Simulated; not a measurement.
Computed results, one entry a study.

## Pd(100) / 4.25 Å vacuum / Pd(100): current against voltage

The cell holds 26 atoms: 26 Pd. Its edges and angles: a = 2.751 Å, b = 2.751 Å, c = 64.928 Å, α = 90.0°, β = 90.0°, γ = 90.0°. It derives from Pd. Regions: left lead, 13 atoms (13 Pd); right lead, 13 atoms (13 Pd). Vacuum lies along c.

```yaml
method: plane-wave DFT, PBE, PAW files; density and current solved under bias between two reservoirs (Landauer), atoms on ideal sites; PAW set soft_1 (and 1 further level or step)
program: unnamed code
settings_of_one_run: cutoff 420 eV, 7×7×1 k-mesh, Fermi-Dirac occupations, smearing width 0.1 eV, left face Pd(100), right face Pd(100), gap 4.25 A, plane to plane, PAW set soft 1
cost: 2 runs, 40 min in all on 4 threads of Arm Neoverse V1, shared host (the runs of this entry)
notes: The program’s warnings: xc potential rough in thin density. On every other k-point the current differs by up to 3.9 % (at 0.6 V), a sign, though no proof, that the mesh serves.
conductance_at_0_v: 2.2e14 S/m²
current_density_at_0p3_v: 6.03e13 A/m²
current_density_at_0p6_v: 1.25e14 A/m²
current_density_at_1_v: 2.13e14 A/m²
current_density_at_1p5_v: 3.10e14 A/m²
current_density_at_2_v: 3.90e14 A/m²
voltage_drop_at_2_v: 1.87 V
```

The junction passes 3.9e14 A/m² at 2 V and has a conductance of 2.2e14 S/m² at 0 V. With 0.21 G0 per surface cell the junction lies between tunnelling and contact.

[Logs are printed without paths, hosts, clocks, repeated set-up lines and the standing remarks that a program may print on its own settings, such as how far it seeks lower states.]

[Hosts, paths, dates, database ids (printed as entryN), source tags and the programs' standing remarks are cut or masked in the printed files.]
